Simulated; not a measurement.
**Simulated STM of Cu(110)-(2x1)-S, longbridge site**

What would an STM show on Cu(110)-(2x1)-S, longbridge site at several biases?

Main program and level: unnamed code; plane-wave DFT, PBE, built-in PAW, in the first sound run; inputs show where later runs differ.

Report form: the programs' logs are mostly left out.

### 1. Set-up

The cell holds 11 atoms: 10 Cu and 1 S. Its edges and angles: a = 3.610 Å, b = 5.105 Å, c = 23.713 Å, α = 90.0°, β = 90.0°, γ = 90.0°. Vacuum lies along c.

As a file:

```cif
data_structure
_symmetry_space_group_name_H-M 'P 1'
_symmetry_Int_Tables_number 1
_cell_length_a 3.6100
_cell_length_b 5.1053
_cell_length_c 23.7127
_cell_angle_alpha 90.000
_cell_angle_beta 90.000
_cell_angle_gamma 90.000
_cell_volume 437.03
loop_
_atom_site_label
_atom_site_type_symbol
_atom_site_fract_x
_atom_site_fract_y
_atom_site_fract_z
_atom_site_occupancy
Cu1 Cu 0.00000 0.00000 0.35846 1
Cu2 Cu 0.00000 0.50000 0.35846 1
Cu3 Cu 0.50000 0.25000 0.41228 1
Cu4 Cu 0.50000 0.75000 0.41228 1
Cu5 Cu 0.00000 0.00000 0.46611 1
Cu6 Cu 0.00000 0.50000 0.46611 1
Cu7 Cu 0.50000 0.25000 0.51993 1
Cu8 Cu 0.50000 0.75000 0.51993 1
Cu9 Cu 0.00000 0.00000 0.57376 1
Cu10 Cu 0.00000 0.50000 0.57376 1
S11 S 0.50000 0.00000 0.64154 1
```

### 2. Relaxation

The structure is relaxed first, because levels and dipoles at a surface follow the positions of the outer atoms.

Input file input.yaml:

```yaml
crystal:
  lattice:
    - [3.61, 0.0, 0.0]
    - [0.0, 5.1053109602, 0.0]
    - [0.0, 0.0, 23.7126537985]
  atoms:
    - { symbol: Cu, position: [0.0, 0.0, 0.3584584025] }
    - { symbol: Cu, position: [0.0, 0.5, 0.3584584025] }
    - { symbol: Cu, position: [0.5, 0.25, 0.4122831558] }
    - { symbol: Cu, position: [0.5, 0.75, 0.4122831558] }
    - { symbol: Cu, position: [0.0, 0.0, 0.4661079091] }
    - { symbol: Cu, position: [0.0, 0.5, 0.4661079091] }
    - { symbol: Cu, position: [0.5, 0.25, 0.5199326623] }
    - { symbol: Cu, position: [0.5, 0.75, 0.5199326623] }
    - { symbol: Cu, position: [0.0, 0.0, 0.5737574156] }
    - { symbol: Cu, position: [0.0, 0.5, 0.5737574156] }
    - { symbol: S, position: [0.5, 0.0, 0.6415415975] }
kpoints:
  mp_grid: { grid: [8, 6, 1] }
hamiltonian:
  xc: pbe
scf:
  occupations: { method: fermi_dirac, width: 0.1 }
  convergence: { dr2_threshold: 1.0e-08 }
efield:
  axis: 3
  dipole_correction: true
  ramp_position: 0.97
  ramp_width: 0.06
relax:
  f_tol: 0.015
  max_steps: 90
  constraints: [{ sites: [0, 1, 2, 3] }]
output:
  write_potential: true
  write_density: true
  volumetric_format: npy
```

Run with:

```
$ dft run input.yaml --threads 4 --pin off --max-ram 6144MiB --backend cpu --events-out ev --progress --plain --runs-dir out
```

It took 6 min on 4 threads of Arm Neoverse N1, shared host; peak memory 1.7 GiB.

Step by step:

| step | energy less that of the first step (eV) | largest force component (eV/Å) |
| --- | --- | --- |
| 1 | 0.0000 | 2.0487 |
| 2 | -0.3603 | 1.4104 |
| 3 | -0.5624 | 0.3633 |
| 4 | -0.5798 | 0.1020 |
| 5 | -0.5819 | 0.0446 |
| 6 | -0.5823 | 0.0033 |

The run keeps the 4 symmetry operations that it works with, so distortions that break them were not tested.

The atoms that moved most (Å):

| atom | dx | dy | dz | length |
| --- | --- | --- | --- | --- |
| S11 | 0.000 | 0.000 | -0.509 | 0.509 |
| Cu9 | 0.000 | 0.000 | -0.039 | 0.039 |
| Cu8 | 0.000 | -0.005 | 0.028 | 0.029 |
| Cu7 | 0.000 | 0.005 | 0.028 | 0.029 |
| Cu5 | 0.000 | 0.000 | -0.028 | 0.028 |
| Cu6 | 0.000 | 0.000 | 0.021 | 0.021 |
| Cu10 | 0.000 | 0.000 | -0.014 | 0.014 |

This step gave:

```
energy at zero smearing        : -67151.0540 eV
work function, upper face      : 5.106 eV
work function, lower face      : 4.243 eV
dipole along the normal        : -0.08783 e·Å
step between the vacuum levels : 0.8623 eV
```

The relaxation took 6 steps and lowered the energy by 0.58 eV; the largest force on the free atoms ends at 0.0033 eV/Å.

The work function of the upper face is 5.11 eV.

### 3. Band densities for the images

This step: plane-wave DFT, PBE, built-in PAW; Tersoff-Hamann images.

In the Tersoff-Hamann model the current follows the density of the states between the Fermi level and the bias, at the tip's place. That density is a faint tail, so the mesh is dense, empty bands are added and converged tightly, and narrow windows give the spectrum.

Input file input.yaml:

```yaml
crystal:
  lattice:
    - [3.61, 0.0, 0.0]
    - [0.0, 5.1053109602, 0.0]
    - [0.0, 0.0, 23.7126537985]
  atoms:
    - { symbol: Cu, position: [0.0, 0.0, 0.3584584025] }
    - { symbol: Cu, position: [0.0, 0.5, 0.3584584025] }
    - { symbol: Cu, position: [0.5, 0.25, 0.4122831558] }
    - { symbol: Cu, position: [0.5, 0.75, 0.4122831558] }
    - { symbol: Cu, position: [0.0, 0.0, 0.4649278129] }
    - { symbol: Cu, position: [0.0, 0.5, 0.4669798812] }
    - { symbol: Cu, position: [0.5, 0.2510512076, 0.5211201426] }
    - { symbol: Cu, position: [0.5, 0.7489487924, 0.5211201426] }
    - { symbol: Cu, position: [0.0, 0.0, 0.5721224942] }
    - { symbol: Cu, position: [0.0, 0.5, 0.573185462] }
    - { symbol: S, position: [0.5, 0.0, 0.6200621437] }
kpoints:
  mp_grid: { grid: [16, 12, 1] }
hamiltonian:
  xc: pbe
scf:
  occupations: { method: fermi_dirac, width: 0.05 }
  convergence: { dr2_threshold: 1.0e-09 }
  n_extra_bands: 23
efield:
  axis: 3
  dipole_correction: true
  ramp_position: 0.97
  ramp_width: 0.06
output:
  band_densities:
    - { e_range: [-0.3, 0] }
    - { e_range: [-1.0, 0] }
    - { e_range: [-2.0, 0] }
    - { e_range: [0, 0.3] }
    - { e_range: [0, 1.0] }
    - { e_range: [0, 2.0] }
    - { e_range: [-2.0, -1.8] }
    - { e_range: [-1.8, -1.6] }
    - { e_range: [-1.6, -1.4] }
    - { e_range: [-1.4, -1.2] }
    - { e_range: [-1.2, -1.0] }
    - { e_range: [-1.0, -0.8] }
    - { e_range: [-0.8, -0.6] }
    - { e_range: [-0.6, -0.4] }
    - { e_range: [-0.4, -0.2] }
    - { e_range: [-0.2, 0.0] }
    - { e_range: [0.0, 0.2] }
    - { e_range: [0.2, 0.4] }
    - { e_range: [0.4, 0.6] }
    - { e_range: [0.6, 0.8] }
    - { e_range: [0.8, 1.0] }
    - { e_range: [1.0, 1.2] }
    - { e_range: [1.2, 1.4] }
    - { e_range: [1.4, 1.6] }
    - { e_range: [1.6, 1.8] }
    - { e_range: [1.8, 2.0] }
  band_residual_tolerance: 0.0001
  dos: { projected: true, e_range: [-5, 4] }
  write_potential: true
  write_density: true
  volumetric_format: npy
```

Run time: 5.6 min. Hardware: 4 threads; peak memory 3.6 GiB.

This step gave:

```
energy at zero smearing        : -67151.0683 eV
work function, upper face      : 5.130 eV
dipole along the normal        : -0.09034 e·Å
decay constant at -0.3 V       : 1.243 Å⁻¹
decay constant at -1 V         : 1.324 Å⁻¹
decay constant at -2 V         : 1.368 Å⁻¹
decay constant at +0.3 V       : 1.235 Å⁻¹
decay constant at +1 V         : 1.168 Å⁻¹
decay constant at +2 V         : 1.084 Å⁻¹
step between the vacuum levels : 0.8870 eV
```

Tip height over the top atom over a1 and a2. Constant current at the density 6.199e-08 e/Å^3, sample bias +0.3 V.

Ten even steps from '_' (4.80 Å) to '@' (5.15 Å):
```
++++++****####%%%%@@@@@@@@@@@@@@@@%%%%####****++++
++++++++****####%%%%@@@@@@@@@@@@%%%%####****++++++
======++++****####%%%%%%%%%%%%%%%%####****++++====
----======++++****################****++++======--
::::------====++++****************++++====------::
....::::::----====++++++++++++++++====----::::::..
____......::::----================----::::......__
________....::::------========------::::....______
________....::::::----------------::::::....______
________....::::------========------::::....______
____......::::----================----::::......__
....::::::----====++++++++++++++++====----::::::..
::::------====++++****************++++====------::
----======++++****################****++++======--
======++++****####%%%%%%%%%%%%%%%%####****++++====
++++++++****####%%%%@@@@@@@@@@@@%%%%####****++++++
++++++****####%%%%@@@@@@@@@@@@@@@@%%%%####****++++
++++++****####%%%%@@@@@@@@@@@@@@@@%%%%####****++++
```
Columns: a1 from 0 to 0.96; rows upwards: a2 from 0 to 0.944.

Tip height over the top atom over a1 and a2. Constant current at the density 6.644e-05 e/Å^3, sample bias +1 V.

Ten even steps from '0' (2.22 Å) to '9' (3.35 Å):
```
7777888999999999999888777
6677788899999999998887776
6666777888888888888777666
5555667777888888777766555
4444555666677776666555444
2233344455555555554443332
1111223334444444433322111
0000111222223322222111000
0000001111222222111100000
0000111222223322222111000
1111223334444444433322111
2233344455555555554443332
4444555666677776666555444
5555667777888888777766555
6666777888888888888777666
6677788899999999998887776
7777888999999999999888777
7777888999999999999888777
```
Columns: a1 from 0 to 0.96; rows upwards: a2 from 0 to 0.944.

Tip height over the top atom over a1 and a2. Constant current at the density 3.610e-05 e/Å^3, sample bias -1 V.

Ten even steps from '_' (2.33 Å) to '@' (3.30 Å):
```
########%%%%%%@@@@@@@@@@@@@@@@@@@@@@@@%%%%%%######
****######%%%%%%@@@@@@@@@@@@@@@@@@@@%%%%%%######**
********######%%%%%%%%@@@@@@@@%%%%%%%%######******
++++++++****########%%%%%%%%%%%%########****++++++
========++++******################******++++======
::::----======++++++************++++++======----::
......::::------====================------::::....
______......::::--------------------::::......____
__________....::::::::--------::::::::....________
______......::::--------------------::::......____
......::::------====================------::::....
::::----======++++++************++++++======----::
========++++******################******++++======
++++++++****########%%%%%%%%%%%%########****++++++
********######%%%%%%%%@@@@@@@@%%%%%%%%######******
****######%%%%%%@@@@@@@@@@@@@@@@@@@@%%%%%%######**
########%%%%%%@@@@@@@@@@@@@@@@@@@@@@@@%%%%%%######
########%%%%%%@@@@@@@@@@@@@@@@@@@@@@@@%%%%%%######
```
Columns: a1 from 0 to 0.96; rows upwards: a2 from 0 to 0.944.

Tip height over the top atom over a1 and a2. Constant current at the density 1.820e-07 e/Å^3, sample bias -1 V.

Ten even steps from '_' (4.74 Å) to '@' (5.17 Å):
```
%%%%%%%%%%%%%%@@@@@@@@@@@@@@@@@@@@@@@@%%%%%%%%%%%%
########%%%%%%%%%%@@@@@@@@@@@@@@@@%%%%%%%%%%######
******##########%%%%%%%%%%%%%%%%%%%%##########****
++++++++********####################********++++++
==========++++++++++************++++++++++========
::::::--------========================--------::::
..........::::::::----------------::::::::........
__________..........::::::::::::..........________
______________........................____________
__________..........::::::::::::..........________
..........::::::::----------------::::::::........
::::::--------========================--------::::
==========++++++++++************++++++++++========
++++++++********####################********++++++
******##########%%%%%%%%%%%%%%%%%%%%##########****
########%%%%%%%%%%@@@@@@@@@@@@@@@@%%%%%%%%%%######
%%%%%%%%%%%%%%@@@@@@@@@@@@@@@@@@@@@@@@%%%%%%%%%%%%
%%%%%%%%%%%%@@@@@@@@@@@@@@@@@@@@@@@@@@@@%%%%%%%%%%
```
Columns: a1 from 0 to 0.96; rows upwards: a2 from 0 to 0.944.

Density over a1 and a2. Constant height 5 Å over the top atom, sample bias +0.3 V.

Ten even steps from '0' (4.04 × 1e-8 e/Å³) to '9' (9.26 × 1e-8 e/Å³):
```
4444556788999999887655444
3344456678889988876654443
3333445667778877766544333
2222334556666666655433222
1112223344555555443322211
1111122233444444332221111
0000111222333333222111000
0000011122222222221110000
0000001112222222211100000
0000011122222222221110000
0000111222333333222111000
1111122233444444332221111
1112223344555555443322211
2222334556666666655433222
3333445667778877766544333
3344456678889988876654443
4444556788999999887655444
4444566788999999887665444
```
Columns: a1 from 0 to 0.96; rows upwards: a2 from 0 to 0.944.

The local density of states 4 A over the top atom by energy, zero at the Fermi level; values in e/(Å³ eV):

| energy (eV) | mean over the cell | over S (atom 11) | over Cu (atom 9) |
| --- | --- | --- | --- |
| -1.90 | 9.6e-7 | 2.1e-6 | 9.7e-7 |
| -1.70 | 6.0e-7 | 1.2e-6 | 4.9e-7 |
| -1.50 | 1.3e-6 | 2.3e-6 | 9.3e-7 |
| -1.30 | 1.1e-6 | 1.6e-6 | 6.8e-7 |
| -1.10 | 3.6e-6 | 8.0e-6 | 4.3e-6 |
| -0.90 | 2.5e-6 | 5.1e-6 | 3.3e-6 |
| -0.70 | 3.0e-6 | 6.0e-6 | 3.6e-6 |
| -0.50 | 1.9e-6 | 3.7e-6 | 2.6e-6 |
| -0.30 | 2.4e-6 | 4.0e-6 | 3.0e-6 |
| -0.10 | 2.9e-6 | 5.0e-6 | 3.2e-6 |
| 0.10 | 2.4e-6 | 4.6e-6 | 2.2e-6 |
| 0.30 | 1.0e-5 | 1.8e-5 | 1.4e-5 |
| 0.50 | 1.4e-5 | 2.6e-5 | 1.8e-5 |
| 0.70 | 2.7e-6 | 5.3e-6 | 3.2e-6 |
| 0.90 | 2.8e-6 | 5.7e-6 | 3.1e-6 |
| 1.10 | 9.9e-7 | 1.6e-6 | 1.5e-6 |
| 1.30 | 1.5e-5 | 2.4e-5 | 1.9e-5 |
| 1.50 | 1.2e-5 | 1.9e-5 | 1.4e-5 |
| 1.70 | 1.8e-5 | 2.3e-5 | 1.7e-5 |
| 1.90 | 4.9e-6 | 7.2e-6 | 4.8e-6 |

States from 0 to 0.3 eV. The planar mean of the window's density by height over the top atom:

| height over the top atom (Å) | planar mean of the window's density (e/Å³) |
| --- | --- |
| 1.50 | 4.1e-4 |
| 1.75 | 2.1e-4 |
| 2.00 | 1.1e-4 |
| 2.25 | 5.8e-5 |
| 2.50 | 3.1e-5 |
| 2.75 | 1.6e-5 |
| 3.00 | 8.7e-6 |
| 3.25 | 4.6e-6 |
| 3.50 | 2.5e-6 |
| 3.75 | 1.3e-6 |
| 4.00 | 7.2e-7 |
| 4.25 | 3.9e-7 |
| 4.50 | 2.1e-7 |
| 4.75 | 1.1e-7 |
| 5.00 | 6.2e-8 |
| 5.25 | 3.4e-8 |
| 5.50 | 1.9e-8 |
| 5.75 | 1.0e-8 |
| 6.00 | 5.6e-9 |
| 6.25 | 3.1e-9 |
| 6.50 | 1.7e-9 |
| 6.75 | 9.9e-10 |
| 7.00 | 5.7e-10 |
| 7.25 | 3.5e-10 |

Projected DOS per atom over height of the atomic layer and energy from the Fermi level. Layers: Cu2 Cu2 Cu2 Cu2 Cu2 S from below.

Values in states/eV, 22 rows by 6 columns, each cell a mean:
```
0.06 0.06 0.08 0.13 0.16 0.18
0.09 0.08 0.09 0.15 0.16 0.18
0.10 0.09 0.09 0.09 0.13 0.10
0.15 0.12 0.12 0.12 0.22 0.17
0.12 0.15 0.16 0.15 0.21 0.19
0.28 0.19 0.18 0.20 0.20 0.22
0.25 0.18 0.17 0.19 0.21 0.26
0.17 0.16 0.14 0.15 0.15 0.17
0.36 0.24 0.18 0.25 0.22 0.60
0.19 0.25 0.14 0.19 0.27 0.49
0.32 0.28 0.28 0.28 0.43 0.89
0.37 0.30 0.34 0.30 0.42 1.02
0.71 0.40 0.61 0.53 0.88 1.25
6.30 3.73 3.38 3.06 3.90 0.55
5.29 3.16 3.49 2.85 4.10 0.40
4.14 2.82 2.73 2.96 2.40 0.46
3.50 3.90 4.18 4.34 3.25 0.55
2.43 3.36 2.68 3.22 2.34 0.58
1.23 2.78 1.71 1.95 1.66 0.46
0.76 2.37 2.75 2.65 1.93 0.84
0.65 1.23 1.71 1.22 1.38 1.05
0.27 0.65 0.93 0.99 1.45 1.72
```
Columns: height of the atomic layer (Å) from 8.5 to 14.7 (not evenly spaced); rows upwards: energy from the Fermi level (eV) from -4.97 to 3.92.

Band density in the cb plane at fractional x = 0.500, with atoms of Cu and S within 0.2 Å of it.

Values in units of 1e-2 Å⁻³, 8 rows by 16 columns, each cell a mean:
```
0.0 0.2 0.4 0.5 0.4 0.3 0.3 0.4 2.2 1.3 0.1 0.0 0.0 0.0 0.0 0.0
0.0 0.1 0.3 3.5 1.5 0.4 5.9 0.3 1.0 0.6 0.1 0.0 0.0 0.0 0.0 0.0
0.0 0.1 0.3 1.9 1.0 0.6 3.4 0.4 0.2 0.1 0.0 0.0 0.0 0.0 0.0 0.0
0.0 0.1 0.2 0.3 0.3 0.4 0.7 0.5 0.1 0.0 0.0 0.0 0.0 0.0 0.0 0.0
0.0 0.1 0.2 0.4 0.3 0.4 0.6 0.5 0.1 0.0 0.0 0.0 0.0 0.0 0.0 0.0
0.0 0.1 0.3 3.4 1.6 0.7 6.0 0.3 0.3 0.2 0.0 0.0 0.0 0.0 0.0 0.0
0.0 0.1 0.3 2.1 0.9 0.3 3.2 0.2 1.6 0.9 0.1 0.0 0.0 0.0 0.0 0.0
0.0 0.2 0.4 0.4 0.4 0.4 0.2 0.5 1.7 1.2 0.1 0.0 0.0 0.0 0.0 0.0
```
Columns run along c (16.0 Å, from fractional 0.26 to 0.93 of the cell), rows up along b (5.1 Å). Atoms in or near the plane, at fractional coordinates: Cu at (0.41, 0.25), Cu at (0.41, 0.75), Cu at (0.52, 0.25), Cu at (0.52, 0.75), S at (0.62, 0.00).

Band density in the cb plane at fractional x = 0.500, with atoms of Cu and S within 0.2 Å of it.

Ten steps, logarithmic in the rise over the least value, from '0' (0.00 Å⁻³) to '9' (0.61 Å⁻³), each cell a mean:
```
00001122222222211111246666431000000000000000
00001122234322212441135676421000000000000000
00001122268722226973124554310000000000000000
00001122269722237983112333210000000000000000
00001122246522235753111111100000000000000000
00001112223222223222110000000000000000000000
00001112222211222222110000000000000000000000
00001112222221222222110000000000000000000000
00001122234322234432111111000000000000000000
00001122268722236973111222100000000000000000
00001122269722237983123444210000000000000000
00001122246522224662135665421000000000000000
00001122223222211221246676421000000000000000
00011122222222221111245435431000000000000000
```
Columns run along c (16.0 Å, from fractional 0.26 to 0.93 of the cell), rows up along b (5.1 Å). Atoms in or near the plane, at fractional coordinates: Cu at (0.41, 0.25), Cu at (0.41, 0.75), Cu at (0.52, 0.25), Cu at (0.52, 0.75), S at (0.62, 0.00).

Band density in the cb plane at fractional x = 0.500, with atoms of Cu and S within 0.2 Å of it.

Ten steps, logarithmic in the rise over the least value, from '0' (0.0 Å⁻³) to '9' (6.6 Å⁻³), each cell a mean:
```
00000000011100001110012223210000000000000000
00000000134410013431012333100000000000000000
00000001269731026873101222100000000000000000
00000001379831037983100111000000000000000000
00000000257520024762000000000000000000000000
00000000022210011221000000000000000000000000
00000000000000000000000000000000000000000000
00000000011100001110000000000000000000000000
00000000134410013441000000000000000000000000
00000001269730026973100000000000000000000000
00000001379831027983101111000000000000000000
00000000257520014752012332100000000000000000
00000000112210001220012333210000000000000000
00000000000000000000012113210000000000000000
```
Columns run along c (16.0 Å, from fractional 0.26 to 0.93 of the cell), rows up along b (5.1 Å). Atoms in or near the plane, at fractional coordinates: Cu at (0.41, 0.25), Cu at (0.41, 0.75), Cu at (0.52, 0.25), Cu at (0.52, 0.75), S at (0.62, 0.00).

By hand: a state at energy E under a flat barrier decays with κ = 0.512 √(barrier in eV) Å⁻¹. For the window at +0.3 V the mean barrier is 5.13 − (+0.15) = 4.98 eV, so κ = 1.14 Å⁻¹ for states at the zone centre; the fit gives 1.24 Å⁻¹. It is larger, as for states with momentum along the surface, which decay faster.

Over the biases and setpoints the corrugation runs from 0.29 to 1.1 Å.

[end of part 1 of 2]

[Logs are printed without paths, hosts, clocks, repeated set-up lines and the standing remarks that a program may print on its own settings, such as how far it seeks lower states.]

[Hosts, paths, dates, database ids (printed as entryN), source tags and the programs' standing remarks are cut or masked in the printed files.]
